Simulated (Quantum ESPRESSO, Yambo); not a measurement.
WS2 (2H monolayer), treated twice.

The cell holds 3 atoms: 1 W and 2 S. Cell: a = 3.187 Å, b = 3.187 Å, c = 16.000 Å, α = 90.0°, β = 90.0°, γ = 120.0°. Vacuum lies along c.

```xyz
3
Lattice="3.1869 0.0000 0.0000 -1.5935 2.7600 0.0000 0.0000 0.0000 16.0000" Properties=species:S:1:pos:R:3
W     0.0000    1.8400    8.0000
S     1.5935    0.9200    9.5714
S     1.5935    0.9200    6.4286
```

The structure was relaxed with PBE. The runs that relaxed it are not among those shown. Spin-orbit coupling is left out unless a run names it.

The first (Yambo, G0W0 on PBE, norm-conserving files, 6×6×1 mesh, 124 bands, screening to 142.9 eV, Godby-Needs plasmon pole) moved the gap on the mesh from 1.81 eV to 2.83 eV.

**Question.** What gap does the second give (Yambo, G0W0 on PBE with spin-orbit coupling, norm-conserving files, 6×6×1 mesh, 104 bands, screening to 88.4 eV, Godby-Needs plasmon pole)?

2.59 eV, that is −0.24 eV from the first. Spin-orbit coupling splits the edge states.

In the G0W0 run levels were corrected at 2 k points alone, so a gap called «on the mesh» is the least over those, and an edge elsewhere would be missed.

Wall times in the study that this comes from, which may hold more runs than are used here (WS2, 3 atoms, cutoff 62 Ry), all on 4 MPI ranks of Intel Xeon 6975P-C (Granite Rapids), shared host:

| program | run | level | k-mesh | bands | screening cutoff | frequencies | wall time |
| --- | --- | --- | --- | --- | --- | --- | --- |
| Quantum ESPRESSO's pw.x | SCF | PBE | 12×12×1 | – | – | – | 20 s |
| Quantum ESPRESSO's pw.x | states at fixed density | PBE | 6×6×1 | 124 | – | – | 20 s |
| Yambo | G0W0 | PBE | 6×6×1 | 124 | 10.5 Ry | plasmon pole | – |
| Quantum ESPRESSO's pw.x | SCF | PBE, spin-orbit | 12×12×1 | – | – | – | 88 s |
| Quantum ESPRESSO's pw.x | states at fixed density | PBE, spin-orbit | 6×6×1 | 248 | – | – | 89 s |
| Yambo | G0W0 | PBE, spin-orbit | 6×6×1 | 104 | 6.5 Ry | plasmon pole | – |

Each time is that of one step. Some steps read the files of earlier runs, which need not all be listed here.

[Paths, hosts, dates, memory and timing lines, banners, echoed tables and standing remarks are left out of the program output.]

[Logs are printed without paths, hosts, clocks, repeated set-up lines and the standing remarks that a program may print on its own settings, such as how far it seeks lower states.]

[Runs of the session that timed out or met a known fault of the program may be left out.]

[Hosts, paths, dates, database ids (printed as entryN), source tags and the programs' standing remarks are cut or masked in the printed files.]

[This study's Quantum ESPRESSO runs used version 7.5.]
